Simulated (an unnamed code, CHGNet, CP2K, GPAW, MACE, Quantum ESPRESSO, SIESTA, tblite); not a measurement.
**Other levels on random packing of P38S62 (at. %) (64 atoms)**

Density of this cell: 2.09 g/cm³. The cell holds 64 atoms: 24 P and 40 S. Cell: a = 11.721 Å, b = 11.721 Å, c = 11.721 Å, α = 90.0°, β = 90.0°, γ = 90.0°. 64 atoms (24 P, 40 S) packed at random in a cube at 2.09 g/cm³ and pushed apart as soft spheres; a start for melting by ab initio MD, not an equilibrated structure. Then every atom was moved at random, 0.02 Å r.m.s. a Cartesian component.

Geometry: as in the input.

The reference, a calculation:

```
method                 : Kohn-Sham DFT, PBE, PAW, plane waves (unnamed code); cutoff 420 eV, Γ point, fermi-dirac smearing of 0.05 eV; PAW set soft_2
r.m.s. force component : 0.9487 eV/Å
longest force          : 3.179 eV/Å
pressure               : -8.756 GPa
SCF cycles             : 11
time                   : 13 s on 4 threads of Arm Neoverse V2, shared host
CPU time               : 49 s
```

Q: Estimate the differences from the reference.
- GPAW PBE, LCAO dzp, h 0.2 Å (GPAW 26.7.0; 1 thread)
- GPAW PBE, plane waves 550 eV (GPAW 26.7.0; 2 MPI ranks)
- SIESTA PBE, DZP, shift 0.02 Ry, mesh 300 Ry (SIESTA 5.4.2; 1 thread)
- CP2K PBE, DZVP-UZH, 489/50 Ry, diagonalisation (CP2K 2026.2; 4 MPI ranks)
- MACE MPA-0 medium potential (MACE MPA-0 medium; 1 thread)
- GPAW PBE, LCAO dzp, h 0.2 Å, other mixer settings (GPAW 26.7.0; 1 thread)
- GPAW PBE, LCAO dzp, h 0.22 Å (GPAW 26.7.0; 1 thread)
- CHGNet 0.3.0 potential (CHGNet 0.3.0; 1 thread)
- CP2K PBE, DZVP-MOLOPT-SR, 350/50 Ry, diagonalisation (CP2K 2026.2; 2 threads)
- QE PBE, sssp-1.3.0-efficiency, 45/360 Ry (Quantum ESPRESSO 7.5; 4 MPI ranks)

Differences are against the plane-wave reference, forces as r.m.s. over components; share is that over the reference's r.m.s. force, slope the least-squares factor from reference forces to these. Total energies of different programs have different zeros and aren't compared.

```
                                                 run  Δ force, r.m.s. (meV/Å)  share (%)  slope  Δ pressure (GPa)  cores  CPU time  memory (GiB)
                                           reference                        -          -      -                 -      4      49 s           1.5
                         GPAW PBE, LCAO dzp, h 0.2 Å                      125       13.2  0.937                 -      1         -             -
                        GPAW PBE, plane waves 550 eV                     7.08      0.746  0.996            0.0024      2         -             -
         SIESTA PBE, DZP, shift 0.02 Ry, mesh 300 Ry                      139       14.7  0.927             -5.03      1         -             -
      CP2K PBE, DZVP-UZH, 489/50 Ry, diagonalisation                     62.9       6.63  0.976             0.540      4         -             -
                         MACE MPA-0 medium potential                      282       29.8  0.957            -0.442      1         -             -
   GPAW PBE, LCAO dzp, h 0.2 Å, other mixer settings                      127       13.4  0.935                 -      1         -             -
               GPAW PBE, LCAO dzp, h 0.22 Å (coarse)                      129       13.6  0.937                 -      1         -             -
                              CHGNet 0.3.0 potential                      487       51.3  1.131            -0.738      1         -             -
CP2K PBE, DZVP-MOLOPT-SR, 350/50 Ry, diagonalisation                     56.8       5.99  0.985             0.381      2         -             -
            QE PBE, sssp-1.3.0-efficiency, 45/360 Ry                     2.14      0.226  1.002           -0.0114      4         -             -
```

Rows marked coarse were listed beforehand as settings not expected to be converged; some can still land near the reference.

CPU time is summed over cores on a shared host, where runs went side by side, so it is rough.

PBE on plane waves or a grid with other potentials, cutoffs or grids, coarse settings apart, differs from the reference by 0.23 % (QE PBE, sssp-1.3.0-efficiency, 45/360 Ry) to 0.75 % (GPAW PBE, plane waves 550 eV) of the r.m.s. force; this holds the reference's own error, so differences of a few per cent don't tell which side is nearer the exact PBE result (QE's 45 Ry are 612 eV, against the reference's 420 eV). The PBE runs in local orbitals, coarse settings apart, differ by 6.0 % (CP2K PBE, DZVP-MOLOPT-SR, 350/50 Ry, diagonalisation) to 15 % (SIESTA PBE, DZP, shift 0.02 Ry, mesh 300 Ry); basis, grid and potentials can all enter. Machine-learned potentials differ by 30 % (MACE MPA-0 medium potential) to 51 % (CHGNet 0.3.0 potential); they were trained on other programs' data. Runs with settings chosen to be coarse differ by 14 % (GPAW PBE, LCAO dzp, h 0.22 Å), their programs' other errors included. Machine-learned potentials mimic data converged in k, so the reference's own k-point error enters their differences. The electronic-structure runs sample only Γ, in a cell whose shortest periodic width is 12 Å, which is coarse for a cell with partly filled levels.

[Logs are printed without paths, hosts, clocks, repeated set-up lines and the standing remarks that a program may print on its own settings, such as how far it seeks lower states.]

[Hosts, paths, dates, database ids (printed as entryN), source tags and the programs' standing remarks are cut or masked in the printed files.]
